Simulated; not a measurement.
# Gate voltage at the highest density: alpha-In2Te3 ferroelectric layer

A layer charged from one gate needs a voltage that grows with the carrier density; the slope is e over the total capacitance.

How it was computed: unnamed code, plane waves with PAW datasets (the program's set soft_2), PBEsol-D3(BJ); isolated slab, charged sheet 4 Å from the outer atoms behind model barriers, atoms held, Fermi-Dirac smearing of 0.05 eV. The voltage is that of the gate against the layer's Fermi level, from the uncharged case, which has a gap of 0.70 eV.

| run | added electrons (10¹³ per cm²) | gate voltage (V) |
| --- | --- | --- |
| run 1 | −1.00 | −0.80 |
| run 2 | −2.00 | −1.38 |
| run 3 | −4.00 | −2.49 |
| run 4 | −7.00 | −4.15 |
| run 5 | −11.00 | ? |

**Question.** What value belongs in the row marked “?”, and how far can the other rows tell?

A least-squares line through the 4 rows shown has slope 0.5571 and intercept −0.2551; no row lies more than 0.01 V off it. The capacitance is 1.602/0.5571 = 2.88 µF/cm², against 2.21 µF/cm² for plates 4 Å apart in vacuum; it is the larger, as where the added charge has its centre outside the outer atoms (not examined here). The intercept is mostly the shift of the Fermi level from inside the gap to the band edge. At −11.00 it gives 0.5571 × (−11.00) + (−0.2551) = −6.38 V, beyond the rows fitted. Rounding and scatter of the rows alone allow about ±0.030 V there.

The run itself gives −6.37 V: a miss of +0.01 V, or 0.2 % of the value. The line holds within the rounding of the rows.

Caveats: The gates are model sheets, not atoms, and low densities sample few k-points. Spin-orbit coupling is left out, which changes the bands of elements this heavy.

Wall times in the study that this comes from, which may hold more runs than are used here (PBEsol-D3(BJ), In2Te3, 5 atoms, cutoff 420 eV), all on 4 threads of Arm Neoverse V1, shared host:

| run | charge | k-mesh | wall time |
| --- | --- | --- | --- |
| cell relaxation | 0 | 12×12×1 | 2.3 min |
| SCF, bands and DOS | 0 | 30×30×1 | 2.4 min |
| SCF | +0.015649 | 30×30×1 | 2.9 min |
| SCF | +0.031297 | 30×30×1 | 2.4 min |
| SCF | +0.062595 | 30×30×1 | 2.6 min |
| SCF | +0.109541 | 30×30×1 | 2.4 min |
| SCF | +0.172136 | 30×30×1 | 2.3 min |
| SCF, bands and DOS | -0.031297 | 30×30×1 | 3.1 min |
| SCF, bands and DOS | -0.093892 | 30×30×1 | 2.6 min |
| relaxation of atoms | -0.093892 | 12×12×1 | 80 s |
| relaxation of atoms | -0.031297 | 12×12×1 | 84 s |
